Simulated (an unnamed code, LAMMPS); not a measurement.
**Liquid Si0.6C0.4 at 3700 K (146 atoms): cost and accuracy of settings**

One fixed geometry of liquid Si0.6C0.4 at 3700 K (146 atoms) is solved on a ladder of settings. A setting counts as converged where the r.m.s. difference of forces stays under 1 % of the r.m.s. force.

Method: Kohn-Sham DFT, PBE, PAW (set soft_2), plane waves, in the unnamed code.

Most raw output is cut from this account.

## Step 1: The starting structure

The cell holds 146 atoms: 88 Si and 58 C. Cell: a = 12.174 Å, b = 12.174 Å, c = 12.174 Å, α = 90.0°, β = 90.0°, γ = 90.0°. 146 atoms (88 Si, 58 C) placed at random at 2.92 g/cm³, melted at 4500 K for 10 ps at fixed volume with the Erhart-Albe potential (Erhart and Albe, Phys. Rev. B 71, 035211 (2005)). Snapshot at the end of a hold of 5 ps at 3700 K and fixed volume.

Limits known from the start: The starting topology of bonds comes from the classical model, and needn't be the one that DFT or experiment would give. Only the Γ point is sampled in the main run, in a cell whose shortest periodic width is 12 Å.

## Step 2: How the cell was made

A classical potential supplies the starting structure, since it reaches far longer times than DFT.

This step: classical MD, Erhart-Albe potential (Erhart and Albe, Phys. Rev. B 71, 035211 (2005)) (LAMMPS 22 Jul 2025 - Update 4).

The input, in.lmp:

```
# melt-quench of Si88C58
units metal
atom_style atomic
boundary p p p
region box block 0 12.1737 0 12.1737 0 12.1737
create_box 2 box
mass 1 28.0850   # Si
mass 2 12.0110   # C
create_atoms 1 random 88 270444 NULL overlap 1.66 maxtry 2000
create_atoms 2 random 58 270451 NULL overlap 1.66 maxtry 2000
pair_style tersoff
pair_coeff * * SiC_Erhart-Albe.tersoff Si C
neigh_modify delay 0 every 1 check yes
thermo_style custom step time temp pe press density
thermo_modify norm yes
timestep 0.0005
thermo 100
min_style cg
minimize 1e-4 1e-4 200 2000
reset_timestep 0
velocity all create 4500 270445 mom yes dist gaussian
fix lim all nve/limit 0.05
fix lan all langevin 4500 4500 0.05 270446 zero yes
thermo 500
run 1000 post no
unfix lim
unfix lan
thermo 3333
fix md all nvt temp 4500 4500 0.05
run 20000 post no
unfix md
thermo 2000
fix md all nvt temp 4500 3700 0.05
run 6000 post no
unfix md
compute msd all msd com yes
thermo 2500
fix md all nvt temp 3700 3700 0.05
run 10000 post no
print "== T3700: mean square displacement over the hold $(c_msd[4]:%.2f) A^2"
unfix md
uncompute msd
write_dump all custom T3700.dump id type xs ys zs modify sort id
```

Run with:

```console
$ lmp -in in.lmp -log none -nocite
```

## Step 3: Plane-wave single point

The first run fixes the reference, at a cutoff of 420 eV.

The input, input.yaml:

```yaml
crystal:
  lattice:
    - [12.1737, 0.0, 0.0]
    - [0.0, 12.1737, 0.0]
    - [0.0, 0.0, 12.1737]
  atoms:
    - { symbol: Si, position: [0.71478, 0.99215, 0.05567] }
    - { symbol: Si, position: [0.76851, 0.81539, 0.12836] }
    - { symbol: Si, position: [0.33109, 0.73298, 0.69391] }
    - { symbol: Si, position: [0.60454, 0.12765, 0.84981] }
    - { symbol: Si, position: [0.56172, 0.20419, 0.03176] }
    - { symbol: Si, position: [0.33121, 0.18104, 0.1074] }
    - { symbol: Si, position: [0.68008, 0.54546, 0.88603] }
    - { symbol: Si, position: [0.47602, 0.21981, 0.73436] }
    - { symbol: Si, position: [0.42505, 0.73744, 0.44031] }
    - { symbol: Si, position: [0.95714, 0.90676, 0.98083] }
    - { symbol: Si, position: [0.65204, 0.35297, 0.33739] }
    - { symbol: Si, position: [0.88844, 0.96641, 0.20501] }
    - { symbol: Si, position: [0.36388, 0.5088, 0.29912] }
    - { symbol: Si, position: [0.23638, 0.15688, 0.34412] }
    - { symbol: Si, position: [0.32894, 0.58598, 0.02927] }
    - { symbol: Si, position: [0.64904, 0.58298, 0.68941] }
    - { symbol: Si, position: [0.06393, 0.38174, 0.75003] }
    - { symbol: Si, position: [0.41442, 0.33304, 0.22573] }
    - { symbol: Si, position: [0.26885, 0.74014, 0.16497] }
    - { symbol: Si, position: [0.15056, 0.30041, 0.27887] }
    - { symbol: Si, position: [0.57308, 0.95236, 0.40759] }
    - { symbol: Si, position: [0.03158, 0.88675, 0.3844] }
    - { symbol: Si, position: [0.47015, 0.48132, 0.08836] }
    - { symbol: Si, position: [0.14227, 0.94129, 0.76658] }
    - { symbol: Si, position: [0.19486, 0.47386, 0.34579] }
    - { symbol: Si, position: [0.89228, 0.01884, 0.82992] }
    - { symbol: Si, position: [0.71457, 0.07349, 0.69089] }
    - { symbol: Si, position: [0.56827, 0.956, 0.60613] }
    - { symbol: Si, position: [0.02478, 0.32634, 0.41635] }
    - { symbol: Si, position: [0.45419, 0.92061, 0.25633] }
    - { symbol: Si, position: [0.48712, 0.16894, 0.32124] }
    - { symbol: Si, position: [0.59285, 0.3601, 0.15708] }
    [... 108 atom lines left out ...]
    - { symbol: C, position: [0.53127, 0.46225, 0.72372] }
    - { symbol: C, position: [0.4929, 0.40272, 0.94951] }
    - { symbol: C, position: [0.08729, 0.54423, 0.274] }
    - { symbol: C, position: [0.77311, 0.51065, 0.0061] }
    - { symbol: C, position: [0.1493, 0.69907, 0.08369] }
    - { symbol: C, position: [0.43105, 0.66359, 0.24059] }
kpoints:
  mp_grid: { grid: [1, 1, 1] }
hamiltonian:
  xc: pbe
scf:
  occupations: { method: fermi_dirac, width: 0.025 }
output:
  forces: true
  stress: true
  populations: true
  dos:
    method: { smearing: { sigma: 0.1 } }
    de: 0.1
    projected: { site_lists: { C: [C], Si: [Si] } }
  eigenvalues: true
  write_density: true
  write_potential: true
  volumetric_format: npy
  elf: true
```

Run with:

```console
$ dft run input.yaml --threads 4 --pin off --max-ram 8192MiB --backend cpu --events-out ev --progress --plain --runs-dir out
```

Wall time 45 s (4 threads of Arm Neoverse V1, shared host); peak memory 2.4 GiB.

The run gave:

* free energy: -70374.0248 eV
* free energy per atom: -482.0139 eV/atom
* SCF cycles: 9
* pressure: 4.256 GPa
* r.m.s. force component: 1.594 eV/Å
* longest force: 6.895 eV/Å
* Fermi energy: 9.429 eV
* levels partly filled by over 2 per cent: 5
* spilling of the projection: 0.01398

The r.m.s. force component of 1.6 eV/Å and the pressure of 4.3 GPa set the scale for the differences below.

## Step 4: Support functions low

With localised support functions most steps grow linearly with size, though the diagonalisation grows faster unless the density matrix is cut; this run measures error and cost at this size.

This step: Kohn-Sham DFT, PBE, PAW (set soft_2), localised support functions (low) (unnamed code).

input.yaml, the sections that differ from step 3:

```yaml
scf:
  occupations: { method: fermi_dirac, width: 0.025 }
  eigensolver: { kind: { support_functions: { accuracy: low } } }
  max_iter: 150
output:
  forces: true
  stress: true
  populations: true
  dos:
    method: { smearing: { sigma: 0.15 } }
    de: 0.1
    projected: { site_lists: { C: [C], Si: [Si] } }
  eigenvalues: true
# crystal, kpoints, hamiltonian: as in step 3
```

Elapsed: 2.5 min, on 4 threads; peak memory 2.9 GiB.

The program notes that the band table was not solved further than the SCF left it and it switched symmetry off.

Keys that differ from the reference: support_functions.accuracy = "low" and scf.max_iter = 150.

Forces differ from the reference by 0.95 meV/Å r.m.s., 0.059 % of their size, well within a tolerance of 1 %; the energy by -1.5 meV/atom. It took 2.5 min and 11 cycles; the reference's time can't be set against it, since the two runs asked for unlike analyses.

## Step 5: Cutoff 300 eV

A lower cutoff means fewer plane waves; the question is what that does to the forces. It goes from 420 to 300 eV.

This step: Kohn-Sham DFT, PBE, PAW (set soft_2), plane waves (unnamed code).

input.yaml: that of step 4 with these lines changed.

```diff
@@ -13,4 +13,2 @@
   occupations: { method: fermi_dirac, width: 0.025 }
-  eigensolver: { kind: { support_functions: { accuracy: low } } }
-  max_iter: 150
 output:
@@ -24 +22,3 @@
   eigenvalues: true
+basis:
+  ecutwfc: "300 eV"
```

It took 25 s on 4 threads; peak memory 1.6 GiB.

The program notes that the cutoff lies under the one recommended for these potentials.

Forces differ from the reference by 50 meV/Å r.m.s., 3.2 % of their size, over a tolerance of 1 %; the energy by +60 meV/atom and the pressure by +0.24 GPa. The setting is coarser than the default on purpose.

## Step 6: Accuracy high

The program's preset is set to high. The cutoff stays at 420 eV, so this doesn't test the plane-wave basis.

input.yaml: that of step 5 with these lines changed.

```diff
@@ -18,3 +18,3 @@
   dos:
-    method: { smearing: { sigma: 0.15 } }
+    method: { smearing: { sigma: 0.08 } }
     de: 0.1
@@ -22,3 +22,2 @@
   eigenvalues: true
-basis:
-  ecutwfc: "300 eV"
+accuracy: high
```

The job ended after 43 s (4 threads; peak memory 2.5 GiB; 2.8 min of CPU time).

Forces differ from the reference by 0.004 meV/Å r.m.s., 3.0e-4 % of their size, well within a tolerance of 1 %.

## Step 7: Cutoff 500 eV

A higher cutoff tests whether the basis of the reference is converged. It goes from 420 to 500 eV.

input.yaml: that of step 6 with these lines changed.

```diff
@@ -22,2 +22,3 @@
   eigenvalues: true
-accuracy: high
+basis:
+  ecutwfc: "500 eV"
```

It took 47 s on 4 threads; peak memory 2.9 GiB; 3.1 min of CPU time.

Forces differ from the reference by 0.61 meV/Å r.m.s., 0.038 % of their size, well within a tolerance of 1 %; the energy by -1.1 meV/atom.

## Step 8: Own harder PAW set (820 eV)

Another set of potentials is tried, to see how much of the result hangs on them. Both sets freeze the same number of core electrons. Besides, the cutoff goes from 420 to 820 eV.

This step: Kohn-Sham DFT, PBE, PAW (dft set), plane waves (unnamed code).

input.yaml, the sections that differ from step 7:

```yaml
hamiltonian:
  xc: pbe
  pseudopotentials: { kind: paw, source: dft }
output:
  forces: true
  stress: true
  populations: true
  dos:
    method: { smearing: { sigma: 0.15 } }
    de: 0.1
    projected: { site_lists: { C: [C], Si: [Si] } }
  eigenvalues: true
# crystal, kpoints, scf: as in step 7
# basis: removed
```

Run time: 1.9 min. Hardware: 4 threads; peak memory 5.6 GiB.

Keys that differ from the reference: hamiltonian.pseudopotentials.kind = "paw" and hamiltonian.pseudopotentials.source = "dft".

Forces differ from the reference by 3.2 meV/Å r.m.s., 0.20 % of their size. It took 1.9 min and 11 cycles; the reference's time can't be set against it, since the two runs asked for unlike analyses.

## Step 9: Functional BLYP

BLYP pairs Becke exchange with LYP correlation, a common choice for molecules and liquids; it tends to underbind solids.

This step: Kohn-Sham DFT, BLYP, PAW (set soft_2), plane waves (unnamed code).

input.yaml: that of step 8 with these lines changed.

```diff
@@ -10,4 +10,3 @@
 hamiltonian:
-  xc: pbe
-  pseudopotentials: { kind: paw, source: dft }
+  xc: blyp
 scf:
```

It took 41 s on 4 threads; peak memory 2.5 GiB; 2.7 min of CPU time.

Forces differ from the reference by 130 meV/Å r.m.s., 8.1 % of their size; the pressure by +6.0 GPa.

## Step 10: K-mesh 2×2×2

Large cells are often run on few k-points; this run checks whether the reference had enough.

This step: Kohn-Sham DFT, PBE, PAW (set soft_2), plane waves (unnamed code).

input.yaml, the sections that differ from step 9:

```yaml
kpoints:
  mp_grid: { grid: [2, 2, 2] }
hamiltonian:
  xc: pbe
output:
  forces: true
  stress: true
  populations: intrinsic
  dos:
    method: { smearing: { sigma: 0.1 } }
    de: 0.1
    projected: { site_lists: { C: [C], Si: [Si] } }
  eigenvalues: true
# crystal, scf: as in step 9
```

It took 9.7 min on 4 threads; peak memory 6.7 GiB; 38 min of CPU time.

The program notes that it cut back its work space to fit the memory limit.

Forces differ from the reference by 144 meV/Å r.m.s., 9.0 % of their size, far over a tolerance of 1 %; the energy by -0.29 meV/atom and the pressure by +0.089 GPa. It took 9.7 min and 9 cycles; the reference's time can't be set against it, since the two runs asked for unlike analyses. This is the tighter run, so the reference isn't converged in this setting (nor is this run shown to be).

## Step 11: Dispersion D3(BJ)

Semilocal functionals miss long-range dispersion, so a term for it is added. Such a term doesn't depend on the density, so the levels stay.

This step: Kohn-Sham DFT, PBE+D3(BJ), PAW (set soft_2), plane waves (unnamed code).

input.yaml, the sections that differ from step 10:

```yaml
kpoints:
  mp_grid: { grid: [1, 1, 1] }
hamiltonian:
  xc: pbe
  dispersion: d3bj
output:
  forces: true
  stress: true
  populations: intrinsic
  dos:
    method: { smearing: { sigma: 0.08 } }
    de: 0.1
    projected: { site_lists: { C: [C], Si: [Si] } }
  eigenvalues: true
# crystal, scf: as in step 10
```

The job ended after 40 s (4 threads; peak memory 2.5 GiB; 2.6 min of CPU time).

The program notes that the dispersion model switches parameters near this geometry.

Forces differ from the reference by 46 meV/Å r.m.s., 2.9 % of their size; the pressure by -3.4 GPa. The program warns that the dispersion model switches parameters near this geometry, so part of the change in forces and pressure may be an artefact.

## Step 12: With basis.ecutwfc = "33.1 Ry" and scf.initial_density.chi_scale = 0.1

Changed here: basis.ecutwfc = "33.1 Ry" and scf.initial_density.chi_scale = 0.1.

This step: Kohn-Sham DFT, PBE, PAW (set soft_2), plane waves (unnamed code).

input.yaml, the sections that differ from step 11:

```yaml
hamiltonian:
  xc: pbe
scf:
  occupations: { method: fermi_dirac, width: 0.025 }
  initial_density: { chi_scale: 0.1 }
output:
  forces: true
  stress: true
  populations: true
  dos:
    method: { smearing: { sigma: 0.15 } }
    de: 0.1
    projected: { site_lists: { C: [C], Si: [Si] } }
  eigenvalues: true
basis:
  ecutwfc: "33.1 Ry"
# crystal, kpoints: as in step 11
```

Elapsed: 51 s, on 4 threads; peak memory 2.6 GiB; 3.3 min of CPU time.

Forces differ from the reference by 0.52 meV/Å r.m.s., 0.033 % of their size, well within a tolerance of 1 %; the energy by -0.88 meV/atom.

## Step 13: The ladder side by side

Each row is set against the plane-wave reference (Kohn-Sham DFT, PBE, PAW (set soft_2), plane waves; r.m.s. force component 1.59 eV/Å). Energies are set beside the reference only for runs with its functional, potentials and electron count. The program adds a Pulay correction for the finite basis to its stress, so pressure follows the cutoff otherwise than in a code without one. Times are for 4 threads of Arm Neoverse V1, shared host. The reference's time includes ELF and grids, which some other runs skip.

```tsv
run	Δ force, r.m.s. (meV/Å)	share of r.m.s. force (%)	Δ energy (meV/atom)	Δ pressure (GPa)	cycles	time	host memory (GiB)
reference	-	-	-	-	9	45 s	2.4
support functions low	0.947	0.0594	-1.45	-0.0044	11	2.5 min	2.9
cutoff 300 eV	50.4	3.16	60.0	0.236	9	25 s	1.6
accuracy high	0.004	3.0e-4	0	0	11	43 s	2.5
cutoff 500 eV	0.609	0.0382	-1.14	-2.0e-4	9	47 s	2.9
own harder PAW set (820 eV)	3.16	0.198	-	0.0111	11	1.9 min	5.6
functional BLYP	130	8.14	-	5.99	9	41 s	2.5
k-mesh 2×2×2	144	9.02	-0.289	0.0892	9	9.7 min	6.7
dispersion D3(BJ) ‡	45.6	2.86	-	-3.36	9	40 s	2.5
basis.ecutwfc = "33.1 Ry" and scf.initial_density.chi_scale = 0.1	0.521	0.0327	-0.879	-4.0e-4	11	51 s	2.6
```

‡ The program warns that the dispersion model switches parameters near this geometry, so part of these differences may be an artefact.

## Step 14: The reference in detail

The comparisons rest on this run, so its electronic structure is set out here.

Length of the force by element:

```tsv
element	coordination	atoms	mean length of the force (eV/Å)	spread	least	most
C	all	58	2.76	1.37	0.846	6.89
Si	all	88	2.26	1.13	0.368	5.98
```

Löwdin charges by element (they lack the spilled electrons, 0.056 e an atom on average):

```tsv
element	coordination	atoms	mean charge (e)	spread	least	most
C	all	58	-0.482	0.225	-0.891	0.0031
Si	all	88	0.411	0.255	-0.0713	1.08
```

Density of states as counts of states in windows of 1 eV (from the Fermi level), total and the larger projections:

```tsv
from (eV)	to (eV)	total	Si p	C p	Si s	C s
-18	-17	7.2	1.1	0.9	0.8	4.4
-17	-16	7.6	1.2	1.1	0.6	4.6
-16	-15	14.4	2.4	2.0	2.1	7.7
-15	-14	15.5	3.1	2.1	3.2	7.1
-14	-13	19.1	4.5	2.8	4.8	6.9
-13	-12	22.2	5.3	4.1	5.7	6.9
-12	-11	22.6	5.7	5.0	7.4	4.4
-11	-10	27.3	7.0	7.1	9.2	3.9
-10	-9	33.3	9.2	9.9	11.2	2.8
-9	-8	33.2	9.1	11.9	9.4	2.6
-8	-7	41.7	12.0	17.0	9.7	2.8
-7	-6	45.5	15.7	19.0	8.3	2.2
-6	-5	49.4	19.4	20.8	6.9	1.8
-5	-4	51.5	22.5	21.1	5.6	1.8
-4	-3	51.6	23.9	20.1	5.1	1.8
-3	-2	49.8	24.2	17.8	5.0	1.7
-2	-1	44.9	22.4	14.9	4.7	1.5
-1	0	46.4	22.3	14.6	5.4	1.9
0	1	46.9	22.6	13.3	5.7	2.1
1	2	49.4	24.3	11.1	6.8	2.5
2	3	50.9	24.8	9.9	7.0	2.6
3	4	56.6	26.4	9.8	7.7	2.8
4	5	61.3	27.3	9.6	7.7	3.2
```

Between -19 and -18 eV lie 2 more states.

The levels nearest the highest filled one (over half full), pooled over k-points and spins:

```tsv
level less the highest filled one (eV)	occupation
-0.189	2
-0.176	2
-0.106	2.00
-0.103	2.00
-0.0735	2.00
0	1.93
0.0847	0.971
0.100	0.674
0.128	0.291
0.153	0.114
0.194	0.023
0.268	0.001
```

(Part 1 of 2 ends here.)

[Logs are printed without paths, hosts, clocks, repeated set-up lines and the standing remarks that a program may print on its own settings, such as how far it seeks lower states.]

[Hosts, paths, dates, database ids (printed as entryN), source tags and the programs' standing remarks are cut or masked in the printed files.]
